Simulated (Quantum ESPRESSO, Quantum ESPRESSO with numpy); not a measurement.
# CsLiH2 (invented, alpha-NaFeO2 type): Seebeck coefficient, 600 K against p-type doping, fitted and tested on a withheld row

System: CsLiH2 (invented, alpha-NaFeO2 type), 1 Li, 1 Cs and 2 H in the cell, space group R-3m. Cell as run: a = 6.684, b = 6.684, c = 6.684 Å, angles 31.3, 31.3, 31.3°, 4 atoms. From the study “Band extrema and thermoelectric coefficients of CsLiH2 (invented, alpha-NaFeO2 type)”.

Method: DFT PBEsol, scalar-relativistic, plane waves, GBRV ultrasoft pseudopotentials (Quantum ESPRESSO 7.5). Settings shared by all rows: cutoff 45 Ry. Semilocal functionals usually give gaps that are too small, and light masses that are too light along with them. Spin–orbit coupling is left out, which can shift and split bands of the heavier elements. The structure was built on a prototype and is not known to exist; its stability against other structures was not tested.

Mean of the diagonal.

The table, with one value held back:

```
p-type doping (cm⁻³)  Seebeck coefficient, 600 K (μV/K)
            1.000e17                              937.9
            1.000e18                              739.5
            3.000e18                              644.9
            1.000e19                              541.2
            3.000e19                              446.8
            1.000e20                                  ?
            3.000e20                              252.3
            1.000e21                              159.1
```

Fit the rows given and predict the Seebeck coefficient, 600 K at p-type doping = 1.000e20 cm⁻³.

**Law.** For a non-degenerate semiconductor the Seebeck coefficient moves by (k/e) ln 10 = 198 μV/K for each decade of carriers, a straight line in log10 n. Only rows with |S| over 200 μV/K (a picked bound, near the onset of degeneracy) and past any maximum of |S| are used. In symbols, S = c0 + c1 log10 n, with Seebeck coefficient, 600 K in μV/K.

**Fit.** Least squares on 6 rows: the means are 18.7385 for log10 n and 593.767 for the value; the sums about the means are Sxx = 7.27229 and Sxy = -1435.19. So c1 = Sxy/Sxx = -197.351 and c0 = 593.767 − c1 × 18.7385 = 4291.82.

```
p-type doping (cm⁻³)  log10 n  computed     fit  computed − fit
            1.000e17       17     937.9  936.85            1.05
            1.000e18       18     739.5  739.50            0.00
            3.000e18   18.477     644.9  645.37           -0.47
            1.000e19       19     541.2  542.15           -0.95
            3.000e19   19.477     446.8  448.01           -1.21
            3.000e20   20.477     252.3  250.66            1.64
```

The slope is -197 μV/K a decade, 99 % of the non-degenerate 198.

**Prediction.** At p-type doping = 1.000e20 cm⁻³, log10 n = 20, so the law predicts 344.80 μV/K. The computed value is 344.1 μV/K, 0.70 below the prediction (0.2 % of it). The row lies between fitted rows, so this is an interpolation. The miss is smaller than the rms residual of the fit, 1.03.

Wall times in the study that this comes from, which may hold more runs than are used here (Quantum ESPRESSO's pw.x, PBEsol, CsLiH2, 4 atoms, cutoff 45 Ry), all on 4 MPI ranks of Arm Neoverse V1, shared host:

| run | k-mesh | dense mesh | runs | wall time |
| --- | --- | --- | --- | --- |
| SCF | 6×6×6 | – | 1 | 13 s |
| cell relaxation | 9×9×9 | – | 1 | 11 min |
| SCF | 9×9×9 | – | 1 | 45 s |
| states at fixed density | 12×12×12 | 12×12×12 | 1 | 3 min |
| bands at fixed density | – | – | 4 | 18 s to 3.9 min each |

Each time is that of one step. Some steps read the files of earlier runs, which need not all be listed here.

[Launcher and loader lines and one remark on files are left out of these logs.]

[Logs are printed without paths, hosts, clocks, repeated set-up lines and the standing remarks that a program may print on its own settings, such as how far it seeks lower states.]

[Hosts, paths, dates, database ids (printed as entryN), source tags and the programs' standing remarks are cut or masked in the printed files.]
